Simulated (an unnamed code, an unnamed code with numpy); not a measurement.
Entries from a set of simulations; values are calculated unless marked as measured.

```cif
data_in5ga3as8
_symmetry_space_group_name_H-M 'I-4m2'
_symmetry_Int_Tables_number 119
_cell_length_a 8.3954
_cell_length_b 8.3954
_cell_length_c 11.9234
_cell_angle_alpha 90.000
_cell_angle_beta 90.000
_cell_angle_gamma 90.000
_cell_volume 840.40
loop_
_atom_site_label
_atom_site_type_symbol
_atom_site_symmetry_multiplicity
_atom_site_Wyckoff_symbol
_atom_site_fract_x
_atom_site_fract_y
_atom_site_fract_z
_atom_site_occupancy
In1 In 8 g 0.75038 0.24962 0.00000 1
Ga1 Ga 4 e 0.50000 0.50000 0.24984 1
In2 In 2 d 0.50000 0.00000 0.25000 1
Ga2 Ga 2 c 0.00000 0.50000 0.25000 1
As1 As 8 i 0.50000 0.26054 0.13024 1
As2 As 8 i 0.25013 0.50000 0.36520 1
_calc_subject 'Carriers in In5Ga3As8 (alloy, x = 0.375, one random ordering in a cell of 16 atoms, cell built by hand)'
_calc_method 'DFT r2SCAN, scalar-relativistic, plane waves, PAW; PAW set soft_1'
_calc_program 'unnamed code and the unnamed code with numpy post-processing'
_calc_settings_of_one_run 'cutoff 500 eV, 6×6×6 k-mesh, Gaussian occupations, smearing width 0.01 eV, PAW set soft 1'
_calc_cost '6 runs, 56 min in all on 4 threads of Intel Xeon at 2.50GHz (Skylake/Cascade Lake), shared host (the runs of this entry)'
_calc_notes 'The structure was built from a prototype and need not be the compound’s stable phase. Semilocal functionals usually give gaps that are too small, and light masses that are too light along with them. Spin–orbit coupling is left out, which can shift and split bands of the heavier elements.'
_calc_gap '0.180 eV, direct'
_calc_valence_band_maximum 'Γ'
_calc_conduction_band_minimum 'Γ'
_calc_electron_masses_m '0.0146, 0.0146, 0.0203'
_calc_hole_masses_along_100_from_the_top_branch_down_m '3, 0.0141, 0.528'
_calc_hole_masses_along_001_from_the_top_branch_down_m '0.411, 0.411, 0.0202'
_calc_seebeck_coefficient_at_300_k_p_type_1e19_cm_minus3_x_y_z '322, 322, 325 µV/K'
```

[Launcher and loader lines and one remark on files are left out of these logs.]

[Logs are printed without paths, hosts, clocks, repeated set-up lines and the standing remarks that a program may print on its own settings, such as how far it seeks lower states.]

[Hosts, paths, dates, database ids (printed as entryN), source tags and the programs' standing remarks are cut or masked in the printed files.]
